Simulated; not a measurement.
## 1T-ZrSSe 4 layers, AA: dipole of the cell against applied field, fitted and tested on a withheld row

System: 1T-ZrSSe 4 layers, AA, 4 Se, 4 Zr and 4 S in the cell. Cell as run: a = 3.690, b = 3.690, c = 38.741 Å, angles 90.0, 90.0, 120.0°, 12 atoms. From the study “4-layer 1T-ZrSSe (AA) in a perpendicular field”.

Method: plane-wave DFT, PBE-D3(BJ), built-in PAW (set soft_1); response to a field along the normal, atoms held; PAW set soft_1. The program's warnings: xc potential rough in thin density. Semilocal functionals give gaps that are too small, and excitons are not included. Spin-orbit coupling is left out.

Computed values, one withheld:

| applied field (V/Å) | dipole of the cell (e·Å) |
| --- | --- |
| -0.1 | -0.1304 |
| 0 | 0.0021 |
| 0.1 | 0.1346 |
| 0.2 | ? |
| 0.3 | 0.4107 |

Q: Choose a law, fit it, and give the withheld dipole of the cell (applied field = 0.2 V/Å).

**Law.** In a weak field the induced dipole is proportional to the field, so the points should lie on a straight line whose intercept is the permanent dipole. In symbols, p = c0 + c1 F, with dipole of the cell in e·Å.

**Fit.** Least squares on 4 rows: the means are 0.075 for F and 0.10425 for the value; the sums about the means are Sxx = 0.0875 and Sxy = 0.118435. So c1 = Sxy/Sxx = 1.35354 and c0 = 0.10425 − c1 × 0.075 = 0.0027343.

| applied field (V/Å) | computed | fit | computed − fit |
| --- | --- | --- | --- |
| -0.1 | -0.1304 | -0.13262 | 0.00222 |
| 0 | 0.0021 | 0.00273 | -0.00063 |
| 0.1 | 0.1346 | 0.13809 | -0.00349 |
| 0.3 | 0.4107 | 0.40880 | 0.00190 |

The slope, 1.35 e Å²/V, is the response of the cell; times 14.40 eV Å it is a polarisability volume α of 19.5 Å³. Over the cell's area of 11.79 Å², 4πα/A = 20.8 Å, which in a slab model is d (1 − 1/ε).

**Prediction.** At applied field = 0.2 V/Å the law predicts 0.27344 e·Å. The computed value is 0.2691 e·Å, 0.00434 below the prediction (1.6 % of it). The row lies between fitted rows, so this is an interpolation. The miss is 1.9 times the rms residual of the fit, 0.00230.

Measured cost of this study's runs, whether or not they are used above (PBE-D3(BJ), ZrSeS, 12 atoms, k-mesh 12×12×1, cutoff 420 eV), all on 4 threads of Arm Neoverse V1, shared host:

| run | runs | wall time |
| --- | --- | --- |
| SCF, bands and DOS | 1 | 68 s |
| SCF and bands | 4 | 70 to 73 s each |

[Hosts, paths, dates, database ids (printed as entryN), source tags and the programs' standing remarks are cut or masked in the printed files.]

[Maps of the electrostatic potential energy from the program leave out the sawtooth potential of an applied field or a dipole correction, so their vacuum need not be flat; planar profiles and work functions include it.]
